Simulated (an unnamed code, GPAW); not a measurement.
## Ballistic transport through a Na chain with a C atom bridging one bond, from relaxation to T(E)

How well does a Na chain with a C atom bridging one bond conduct once its atoms have relaxed, and how much do cheaper levels lose?

Method: unnamed-code plane waves; relaxation of the junction with the lead ends held, in the first sound run; inputs show where later runs differ, in GPAW 26.7.0 and the unnamed code.

**1. The starting structure**

The cell holds 15 atoms: 14 Na and 1 C. Cell: a = 9.000 Å, b = 9.000 Å, c = 46.400 Å, α = 90.0°, β = 90.0°, γ = 90.0°. Regions: left lead, 7 atoms (7 Na); channel, 1 atom (1 C); right lead, 7 atoms (7 Na). Vacuum lies along a and b. The structure is stacked along c, and the current runs across the ab planes.

**2. Relaxing the atoms**

Transmission follows bond lengths closely, so the atoms between the held lead ends are relaxed first, from a slightly shaken start that lets symmetry break.

Contents of input.yaml:

```yaml
crystal:
  lattice:
    - [9.0, 0.0, 0.0]
    - [0.0, 9.0, 0.0]
    - [0.0, 0.0, 46.4]
  atoms:
    - { symbol: Na, position: [0.5, 0.5, 0.0355603448] }
    - { symbol: Na, position: [0.5, 0.5, 0.1066810345] }
    - { symbol: Na, position: [0.5, 0.5, 0.1778017241] }
    - { symbol: Na, position: [0.5, 0.5, 0.2489224138] }
    - { symbol: Na, position: [0.5, 0.5, 0.3200431034] }
    - { symbol: Na, position: [0.4952304233, 0.4968781743, 0.3914184946] }
    - { symbol: Na, position: [0.4982530446, 0.501752054, 0.4628064592] }
    - { symbol: C, position: [0.6328536687, 0.5033902126, 0.4996148823] }
    - { symbol: Na, position: [0.5069802833, 0.5024289631, 0.5373670327] }
    - { symbol: Na, position: [0.500671626, 0.5007165931, 0.6090492574] }
    - { symbol: Na, position: [0.5, 0.5, 0.6799568966] }
    - { symbol: Na, position: [0.5, 0.5, 0.7510775862] }
    - { symbol: Na, position: [0.5, 0.5, 0.8221982759] }
    - { symbol: Na, position: [0.5, 0.5, 0.8933189655] }
    - { symbol: Na, position: [0.5, 0.5, 0.9644396552] }
kpoints:
  mp_grid: { grid: [1, 1, 2] }
hamiltonian:
  xc: pbe
scf:
  occupations: { method: fermi_dirac, width: 0.1 }
relax:
  f_tol: 0.03
  max_steps: 80
  constraints: [{ sites: [0, 1, 2, 3, 4, 10, 11, 12, 13, 14] }]
```

Command:

```sh
$ dft run input.yaml --threads 4 --pin off --max-ram 8192MiB --backend cpu --events-out ev --progress --plain --runs-dir out
```

Numbers of over 12 decimals in the logs are rounded to 6 here.

The program printed:

```text
Engine: dft, aarch64-unknown-linux-gnu
Pseudopotentials: kind: paw
Pseudopotential: Na, paw, valence charge 9, recommended cutoff 420 eV (normal), Na.paw
Pseudopotential: C, paw, valence charge 4, recommended cutoff 420 eV (normal), C.paw
Functional definition: PBE
  parameter kappa = 0.804
  parameter beta = 0.066725
  exchange = pbe_x(kappa = kappa, mu = beta*pi^2/3)
  correlation = pbe_c(beta = beta)
Crystal: 15 atoms, lattice volume = 3758.400 Å³
Basis set: ecut = 420 eV, 73327 PW (Γ), exchange–correlation on 128×128×640 points (8 copies of the dense FFT grid, shifted against one another)
Bands: 80, of which v1, the nominal top of the filled ones, is band 65 counted from 1 (64 counted from 0)
Symmetry: 1 space group operations
Space group: P1 (ITA 1), of the structure as read, at distance tolerance 1.6e-4 Å
k-points: 2
Non-local potential: Na, projectors of the file, l = 0: 3, l = 1: 2, l = 2: 1
Non-local potential: C, projectors of the file, l = 0: 2, l = 1: 2, l = 2: 1
PAW form: soft (Blöchl's): semilocal exchange-correlation on the pseudo side does not see the compensation charge
PAW one-centre angular grid: Na, 110 points (default); XC on 64 Gauss nodes
PAW one-centre angular grid: C, 110 points (default); XC on 64 Gauss nodes
Initial density: superposition of atomic densities (neutral atoms: chi_scale 0, normalization atom), corrected by the library's trained network
Initial wavefunctions: pseudopotential atomic-orbital guess
Functional: x = pbe(κ = 0.804, μ = 0.219515), c = pbe(β = 0.066725)
SCF iter   1: F=—  HF=-21046.241308 eV  |F-HF|=—  |Δ(HF+E_count)|=         —  Δρ=3.21e-3  dr2=3.42e0  ethr=1.77e-3  ⟨swp⟩=17.0  Hψ=789  notcnv=0
preconditioner: auto → LDOS  [metal: Δε(μ)=0.045 eV  Ē_g=1.911 eV  σ=0.100 eV  W_gap=0.11  n_scr=218 (ndim 8)  ℏωp=2.4 eV  f_vac=0.666  D(μ)=16.60/eV (n_scr^D=48)  β→1.0]
SCF iter   2: F=—  HF=-21046.203914 eV  |F-HF|=—  |Δ(HF+E_count)|=   3.74e-2  Δρ=1.88e-3  dr2=1.04e-1  ethr=1.77e-3  ⟨swp⟩=3.5  Hψ=212  notcnv=0
SCF iter   3: F=—  HF=-21046.217146 eV  |F-HF|=—  |Δ(HF+E_count)|=   1.32e-2  Δρ=1.66e-3  dr2=7.31e-2  ethr=7.98e-5  ⟨swp⟩=2.0  Hψ=207  notcnv=0
SCF iter   4: F=—  HF=-21046.209988 eV  |F-HF|=—  |Δ(HF+E_count)|=   7.16e-3  Δρ=1.54e-4  dr2=1.48e-3  ethr=5.63e-5  ⟨swp⟩=2.0  Hψ=180  notcnv=0
SCF iter   5: F=—  HF=-21046.211907 eV  |F-HF|=—  |Δ(HF+E_count)|=   1.92e-3  Δρ=1.73e-4  dr2=2.78e-3  ethr=1.14e-6  ⟨swp⟩=2.0  Hψ=187  notcnv=0
SCF iter   6: F=—  HF=-21046.212094 eV  |F-HF|=—  |Δ(HF+E_count)|=   1.86e-4  Δρ=7.41e-5  dr2=4.51e-4  ethr=1.14e-6  ⟨swp⟩=2.0  Hψ=180  notcnv=0
SCF iter   7: F=—  HF=-21046.212181 eV  |F-HF|=—  |Δ(HF+E_count)|=   8.73e-5  Δρ=7.01e-5  dr2=5.32e-4  ethr=3.47e-7  ⟨swp⟩=2.0  Hψ=181  notcnv=0
SCF iter   8: F=—  HF=-21046.212220 eV  |F-HF|=—  |Δ(HF+E_count)|=   3.86e-5  Δρ=2.51e-5  dr2=4.68e-5  ethr=3.47e-7  ⟨swp⟩=2.0  Hψ=180  notcnv=0
SCF iter   9: F=-21046.212233 eV  HF=-21046.212233 eV  |F-HF|=2.53e-7  |Δ(HF+E_count)|=   1.39e-5  Δρ=7.44e-6  dr2=3.15e-6  ethr=1.73e-8  ⟨swp⟩=5.0  Hψ=472  notcnv=0
SCF 1 converged in 9 iterations: F = -21046.212233 eV  dr2 = 3.15e-6
  greatest PAW one-centre occupation: 1.000 electrons in one spin orbital (limit 2), on the Na atom at site 8 (counted from 0), in its partial waves of l = 0
relax step   1: F+E_penalty+E_count = -21046.21223323 eV  Δ(F+E_penalty+E_count) = +0.000e0 eV  max|allowed force component| = 1.669e0 eV/Å  Δτ_max = 0.0000 Å  (9 SCF iters, dr2 threshold 2.25e-5 eV, accepted)
Initial density: handed on by an earlier stage of this run
Initial wavefunctions: those handed on with the density
SCF iter   1: F=—  HF=-21046.547930 eV  |F-HF|=—  |Δ(HF+E_count)|=         —  Δρ=4.73e-3  dr2=5.62e0  ethr=3.10e-3  ⟨swp⟩=3.5  Hψ=266  notcnv=0
preconditioner: auto → LDOS  [metal: Δε(μ)=0.108 eV  Ē_g=1.877 eV  σ=0.100 eV  W_gap=0.26  n_scr=218 (ndim 8)  ℏωp=2.4 eV  f_vac=0.664  D(μ)=14.84/eV (n_scr^D=40)  β→1.0]
SCF iter   2: F=—  HF=-21046.445482 eV  |F-HF|=—  |Δ(HF+E_count)|=   1.02e-1  Δρ=1.68e-3  dr2=7.42e-2  ethr=3.10e-3  ⟨swp⟩=1.0  Hψ=184  notcnv=0
SCF iter   3: F=—  HF=-21046.451782 eV  |F-HF|=—  |Δ(HF+E_count)|=   6.30e-3  Δρ=6.94e-4  dr2=4.06e-2  ethr=5.71e-5  ⟨swp⟩=2.0  Hψ=180  notcnv=0
SCF iter   4: F=—  HF=-21046.453690 eV  |F-HF|=—  |Δ(HF+E_count)|=   1.91e-3  Δρ=2.72e-4  dr2=5.78e-3  ethr=3.12e-5  ⟨swp⟩=1.0  Hψ=160  notcnv=0
SCF iter   5: F=—  HF=-21046.455113 eV  |F-HF|=—  |Δ(HF+E_count)|=   1.42e-3  Δρ=1.64e-4  dr2=1.72e-3  ethr=4.45e-6  ⟨swp⟩=2.0  Hψ=180  notcnv=0
SCF iter   6: F=—  HF=-21046.455555 eV  |F-HF|=—  |Δ(HF+E_count)|=   4.42e-4  Δρ=1.13e-4  dr2=1.25e-3  ethr=1.32e-6  ⟨swp⟩=2.0  Hψ=181  notcnv=0
SCF iter   7: F=—  HF=-21046.455617 eV  |F-HF|=—  |Δ(HF+E_count)|=   6.22e-5  Δρ=4.86e-5  dr2=4.26e-4  ethr=9.65e-7  ⟨swp⟩=2.0  Hψ=180  notcnv=0
SCF iter   8: F=-21046.455661 eV  HF=-21046.455678 eV  |F-HF|=1.71e-5  |Δ(HF+E_count)|=   6.09e-5  Δρ=1.87e-5  dr2=6.25e-5  ethr=7.69e-8  ⟨swp⟩=3.0  Hψ=462  notcnv=0
SCF 2 converged in 8 iterations: F = -21046.455661 eV  dr2 = 6.25e-5
  greatest PAW one-centre occupation: 0.999 electrons in one spin orbital (limit 2), on the Na atom at site 8 (counted from 0), in its partial waves of l = 0
relax step   2: F+E_penalty+E_count = -21046.45566072 eV  Δ(F+E_penalty+E_count) = -2.434e-1 eV  max|allowed force component| = 8.393e-1 eV/Å  Δτ_max = 0.0820 Å  (8 SCF iters, dr2 threshold 1.00e-4 eV, accepted)
SCF iter   1: F=—  HF=-21046.740009 eV  |F-HF|=—  |Δ(HF+E_count)|=         —  Δρ=6.16e-3  dr2=9.86e0  ethr=3.10e-3  ⟨swp⟩=3.0  Hψ=294  notcnv=0
preconditioner: auto → LDOS  [metal: Δε(μ)=0.125 eV  Ē_g=1.878 eV  σ=0.100 eV  W_gap=0.30  n_scr=218 (ndim 8)  ℏωp=2.4 eV  f_vac=0.662  D(μ)=13.29/eV (n_scr^D=30)  β→1.0]
SCF iter   2: F=—  HF=-21046.605889 eV  |F-HF|=—  |Δ(HF+E_count)|=   1.34e-1  Δρ=3.62e-3  dr2=1.24e0  ethr=3.10e-3  ⟨swp⟩=2.0  Hψ=186  notcnv=0
SCF iter   3: F=—  HF=-21046.580537 eV  |F-HF|=—  |Δ(HF+E_count)|=   2.54e-2  Δρ=9.75e-4  dr2=3.25e-1  ethr=9.51e-4  ⟨swp⟩=2.0  Hψ=162  notcnv=0
SCF iter   4: F=—  HF=-21046.581065 eV  |F-HF|=—  |Δ(HF+E_count)|=   5.27e-4  Δρ=4.35e-4  dr2=1.74e-2  ethr=2.50e-4  ⟨swp⟩=1.0  Hψ=160  notcnv=0
SCF iter   5: F=—  HF=-21046.581260 eV  |F-HF|=—  |Δ(HF+E_count)|=   1.95e-4  Δρ=1.63e-4  dr2=2.05e-3  ethr=1.34e-5  ⟨swp⟩=2.0  Hψ=180  notcnv=0
SCF iter   6: F=—  HF=-21046.581841 eV  |F-HF|=—  |Δ(HF+E_count)|=   5.80e-4  Δρ=8.87e-5  dr2=5.97e-4  ethr=1.58e-6  ⟨swp⟩=2.0  Hψ=181  notcnv=0
SCF iter   7: F=—  HF=-21046.582046 eV  |F-HF|=—  |Δ(HF+E_count)|=   2.06e-4  Δρ=5.09e-5  dr2=1.51e-4  ethr=4.59e-7  ⟨swp⟩=2.0  Hψ=182  notcnv=0
[...]
relax step  11: F+E_penalty+E_count = -21046.95885341 eV  Δ(F+E_penalty+E_count) = -8.742e-2 eV  max|allowed force component| = 3.113e-1 eV/Å  Δτ_max = 0.1947 Å  (9 SCF iters, dr2 threshold 5.27e-5 eV, accepted)
relax step  12: F+E_penalty+E_count = -21047.07997613 eV  Δ(F+E_penalty+E_count) = -1.211e-1 eV  max|allowed force component| = 4.265e-1 eV/Å  Δτ_max = 0.1944 Å  (8 SCF iters, dr2 threshold 9.69e-5 eV, accepted)
relax step  13: F+E_penalty+E_count = -21047.28868012 eV  Δ(F+E_penalty+E_count) = -2.087e-1 eV  max|allowed force component| = 5.580e-1 eV/Å  Δτ_max = 0.1976 Å  (7 SCF iters, dr2 threshold 1.00e-4 eV, accepted)
relax step  14: F+E_penalty+E_count = -21047.48209287 eV  Δ(F+E_penalty+E_count) = -1.934e-1 eV  max|allowed force component| = 5.407e-1 eV/Å  Δτ_max = 0.1949 Å  (7 SCF iters, dr2 threshold 1.00e-4 eV, accepted)
relax step  15: F+E_penalty+E_count = -21047.61483662 eV  Δ(F+E_penalty+E_count) = -1.327e-1 eV  max|allowed force component| = 2.677e-1 eV/Å  Δτ_max = 0.1950 Å  (7 SCF iters, dr2 threshold 1.00e-4 eV, accepted)
relax step  16: F+E_penalty+E_count = -21047.65221361 eV  Δ(F+E_penalty+E_count) = -3.738e-2 eV  max|allowed force component| = 7.699e-2 eV/Å  Δτ_max = 0.1294 Å  (7 SCF iters, dr2 threshold 1.76e-5 eV, accepted)
relax step  17: F+E_penalty+E_count = -21047.66169396 eV  Δ(F+E_penalty+E_count) = -9.480e-3 eV  max|allowed force component| = 1.738e-2 eV/Å  Δτ_max = 0.1351 Å  (11 SCF iters, accepted)
relax step  18: F+E_penalty+E_count = -21047.66611066 eV  Δ(F+E_penalty+E_count) = -4.417e-3 eV  max|allowed force component| = 3.380e-2 eV/Å  Δτ_max = 0.1902 Å  (11 SCF iters, accepted)
relax step  19: F+E_penalty+E_count = -21047.67053084 eV  Δ(F+E_penalty+E_count) = -4.420e-3 eV  max|allowed force component| = 3.537e-2 eV/Å  Δτ_max = 0.1951 Å  (11 SCF iters, accepted)
relax step  20: F+E_penalty+E_count = -21047.67509072 eV  Δ(F+E_penalty+E_count) = -4.560e-3 eV  max|allowed force component| = 5.251e-2 eV/Å  Δτ_max = 0.1953 Å  (11 SCF iters, dr2 threshold 1.25e-6 eV, accepted)
relax step  21: F+E_penalty+E_count = -21047.67886814 eV  Δ(F+E_penalty+E_count) = -3.777e-3 eV  max|allowed force component| = 8.369e-2 eV/Å  Δτ_max = 0.1949 Å  (8 SCF iters, dr2 threshold 2.76e-6 eV, accepted)
relax step  22: F+E_penalty+E_count = -21047.68191212 eV  Δ(F+E_penalty+E_count) = -3.044e-3 eV  max|allowed force component| = 6.315e-2 eV/Å  Δτ_max = 0.1439 Å  (8 SCF iters, dr2 threshold 7.00e-6 eV, accepted)
relax step  23: F+E_penalty+E_count = -21047.68363765 eV  Δ(F+E_penalty+E_count) = -1.726e-3 eV  max|allowed force component| = 4.028e-2 eV/Å  Δτ_max = 0.1102 Å  (8 SCF iters, dr2 threshold 2.27e-6 eV, accepted)
relax step  24: F+E_penalty+E_count = -21047.68503518 eV  Δ(F+E_penalty+E_count) = -1.398e-3 eV  max|allowed force component| = 2.662e-2 eV/Å  Δτ_max = 0.1564 Å  (11 SCF iters, accepted)
relax step  25: F+E_penalty+E_count = -21047.68557019 eV  Δ(F+E_penalty+E_count) = -5.350e-4 eV  max|allowed force component| = 1.212e-2 eV/Å  Δτ_max = 0.1402 Å  (11 SCF iters, accepted)
SCF iter   1: F=—  HF=-21047.687333 eV  |F-HF|=—  |Δ(HF+E_count)|=         —  Δρ=5.39e-4  dr2=1.86e-2  ethr=1.20e-4  ⟨swp⟩=3.5  Hψ=281  notcnv=0
preconditioner: auto → LDOS  [metal: Δε(μ)=0.049 eV  Ē_g=1.870 eV  σ=0.100 eV  W_gap=0.12  n_scr=218 (ndim 8)  ℏωp=2.4 eV  f_vac=0.658  D(μ)=14.88/eV (n_scr^D=40)  β→1.0]
SCF iter   2: F=—  HF=-21047.684667 eV  |F-HF|=—  |Δ(HF+E_count)|=   2.67e-3  Δρ=2.22e-4  dr2=5.12e-3  ethr=1.43e-5  ⟨swp⟩=2.0  Hψ=218  notcnv=0
SCF iter   3: F=—  HF=-21047.685454 eV  |F-HF|=—  |Δ(HF+E_count)|=   7.87e-4  Δρ=2.05e-4  dr2=3.32e-3  ethr=3.94e-6  ⟨swp⟩=2.0  Hψ=181  notcnv=0
SCF iter   4: F=—  HF=-21047.685588 eV  |F-HF|=—  |Δ(HF+E_count)|=   1.34e-4  Δρ=6.19e-5  dr2=3.03e-4  ethr=2.56e-6  ⟨swp⟩=2.0  Hψ=166  notcnv=0
SCF iter   5: F=—  HF=-21047.685847 eV  |F-HF|=—  |Δ(HF+E_count)|=   2.59e-4  Δρ=4.91e-5  dr2=1.45e-4  ethr=2.33e-7  ⟨swp⟩=2.5  Hψ=188  notcnv=0
SCF iter   6: F=—  HF=-21047.685872 eV  |F-HF|=—  |Δ(HF+E_count)|=   2.54e-5  Δρ=1.07e-5  dr2=6.53e-6  ethr=1.12e-7  ⟨swp⟩=2.0  Hψ=187  notcnv=0
SCF iter   7: F=—  HF=-21047.685772 eV  |F-HF|=—  |Δ(HF+E_count)|=   9.95e-5  Δρ=5.21e-6  dr2=1.47e-6  ethr=5.02e-9  ⟨swp⟩=3.0  Hψ=279  notcnv=0
SCF iter   8: F=—  HF=-21047.685773 eV  |F-HF|=—  |Δ(HF+E_count)|=   8.52e-7  Δρ=4.34e-6  dr2=2.07e-6  ethr=1.13e-9  ⟨swp⟩=2.0  Hψ=277  notcnv=0
SCF iter   9: F=—  HF=-21047.685773 eV  |F-HF|=—  |Δ(HF+E_count)|=   3.13e-8  Δρ=2.18e-6  dr2=3.72e-7  ethr=1.13e-9  ⟨swp⟩=2.0  Hψ=169  notcnv=0
SCF iter  10: F=—  HF=-21047.685773 eV  |F-HF|=—  |Δ(HF+E_count)|=   7.52e-8  Δρ=1.31e-6  dr2=2.38e-7  ethr=7.69e-11  ⟨swp⟩=5.0  Hψ=461  notcnv=0
SCF iter  11: F=-21047.685773 eV  HF=-21047.685773 eV  |F-HF|=3.04e-9  |Δ(HF+E_count)|=   4.22e-9  Δρ=3.01e-7  dr2=8.85e-9  ethr=7.69e-11  ⟨swp⟩=3.0  Hψ=491  notcnv=0
SCF 26 converged in 11 iterations: F = -21047.685773 eV  dr2 = 8.85e-9
relax step  26: F+E_penalty+E_count = -21047.68577343 eV  Δ(F+E_penalty+E_count) = -2.032e-4 eV  max|allowed force component| = 9.765e-3 eV/Å  Δτ_max = 0.0710 Å  (11 SCF iters, accepted)
SCF converged after 11 iterations
Free energy (F): -21047.685773 eV
Harris-Foulkes:  -21047.685773 eV  (|F-HF|=3.04e-9)
Internal energy: -21047.207591 eV  (E = F + TS)
E sigma→0 (E₀):  -21047.446682 eV
Entropy (-TS):   -0.478182 eV (-31.879 meV/atom)
Fermi energy:    -2.280298 eV
--- Per-component energies (eV) ---
  E_band       = -3934.601849
  E_kinetic    = 1754.889614
  E_local      = -30166.515847  (includes V_loc(G=0)·N_el)
  E_nonlocal   = 1639.020290
  E_hartree    = 12067.446742
  E_xc         = -571.438773
  E_vxc        = -731.104791  (∫ρ·V_xc dr)
  E_paw        = -3782.792276  (= ΣΔE_a)
  E_vpaw       = -565.786371  (= ΣTr[D̂ρ^β])
  E_aug_tail   = -0.000455  (compensation charges beyond the density's cutoff)
  E_ewald      = -1987.816886
  E_smearing   = -0.478182  (= −TS)
  E_closure    = -0.000000  (closes the sum)
  Σ components = -21047.685773   (vs F -21047.685773, Δ=0.00e0)
--- Forces (eV/Å), atoms counted from 1 ---
  atom   1  Na     0.00000096    -0.00000109    -0.00713959
  atom   2  Na    -0.00000374     0.00000402     0.01480855
  atom   3  Na    -0.00006380     0.00010490    -0.03092312
  atom   4  Na     0.00092684    -0.00129736     0.06638087
  atom   5  Na    -0.00091492    -0.00072309     0.10676306
  atom   6  Na     0.00281269    -0.00535898    -0.00694370
  atom   7  Na    -0.00976499     0.00407507     0.00754976
  atom   8  C      0.00894721     0.00360424    -0.00100072
  atom   9  Na    -0.00275346     0.00081970     0.00254887
  atom  10  Na     0.00076740     0.00166742     0.00149675
  atom  11  Na     0.00030550    -0.00284594    -0.16111797
  atom  12  Na    -0.00029642    -0.00010661     0.00718408
  atom  13  Na     0.00004228     0.00006455    -0.00221367
  atom  14  Na    -0.00000068    -0.00000377    -0.00052926
  atom  15  Na    -0.00000043    -0.00000019     0.00314550
  max |Σ_I F_I| component: 9.42e-6 eV/Å
--- Relaxed structure (26 steps of the walk, 26 accepted, 0 SCFs on fresh bases) ---
  F+E_penalty+E_count = -21047.68577343 eV   max|allowed force component| = 9.765e-3 eV/Å
  atoms:
    - { symbol: Na, position: [0.5, 0.5, 0.0355603448] }
    - { symbol: Na, position: [0.5, 0.5, 0.1066810345] }
    - { symbol: Na, position: [0.5, 0.5, 0.1778017241] }
    - { symbol: Na, position: [0.5, 0.5, 0.2489224138] }
    - { symbol: Na, position: [0.5, 0.5, 0.3200431034] }
    - { symbol: Na, position: [0.512898, 0.474333, 0.415959] }
    - { symbol: Na, position: [0.300890, 0.702577, 0.466640] }
    - { symbol: C, position: [0.476161, 0.506948, 0.465820] }
    - { symbol: Na, position: [0.517808, 0.465679, 0.515439] }
    - { symbol: Na, position: [0.494755, 0.493038, 0.602821] }
    - { symbol: Na, position: [0.5, 0.5, 0.6799568966] }
    - { symbol: Na, position: [0.5, 0.5, 0.751078] }
    - { symbol: Na, position: [0.5, 0.5, 0.8221982759] }
    - { symbol: Na, position: [0.5, 0.5, 0.8933189655] }
    - { symbol: Na, position: [0.5, 0.5, 0.964440] }
```

It took 3.3 min on 4 threads of Arm Neoverse V2, shared host; peak memory 3.3 GiB; 13 min of CPU time.

Step by step (22 of 26):

| step | energy less that of the first step (eV) | largest force component (eV/Å) |
| --- | --- | --- |
| 1 | 0.0000 | 1.6691 |
| 2 | -0.2434 | 0.8393 |
| 3 | -0.3699 | 0.0337 |
| 5 | -0.3910 | 0.1023 |
| 6 | -0.4201 | 0.1180 |
| 7 | -0.4767 | 0.1224 |
| 8 | -0.5279 | 0.1712 |
| 9 | -0.5886 | 0.2016 |
| 11 | -0.7466 | 0.3113 |
| 12 | -0.8677 | 0.4265 |
| 13 | -1.0764 | 0.5580 |
| 14 | -1.2699 | 0.5407 |
| 15 | -1.4026 | 0.2677 |
| 16 | -1.4400 | 0.0770 |
| 18 | -1.4539 | 0.0338 |
| 19 | -1.4583 | 0.0354 |
| 20 | -1.4629 | 0.0525 |
| 21 | -1.4666 | 0.0837 |
| 22 | -1.4697 | 0.0632 |
| 24 | -1.4728 | 0.0266 |
| 25 | -1.4733 | 0.0121 |
| 26 | -1.4735 | 0.0098 |

The atoms that moved most (Å):

| atom | dx | dy | dz | length |
| --- | --- | --- | --- | --- |
| Na7 | -1.776 | 1.807 | 0.178 | 2.540 |
| C8 | -1.410 | 0.032 | -1.568 | 2.109 |
| Na6 | 0.159 | -0.203 | 1.139 | 1.167 |
| Na9 | 0.097 | -0.331 | -1.017 | 1.074 |
| Na10 | -0.053 | -0.069 | -0.289 | 0.302 |

This step gave:

```yaml
free_energy: -21047.6858 eV
smearing_term_ts: 0.4782 eV
symmetry_operations: 1
```

The relaxation lowered the energy of the cell by 1.47 eV.

(Continued in part 2 of 4.)

[Logs are printed without paths, hosts, clocks, repeated set-up lines and the standing remarks that a program may print on its own settings, such as how far it seeks lower states.]

[Hosts, paths, dates, database ids (printed as entryN), source tags and the programs' standing remarks are cut or masked in the printed files.]
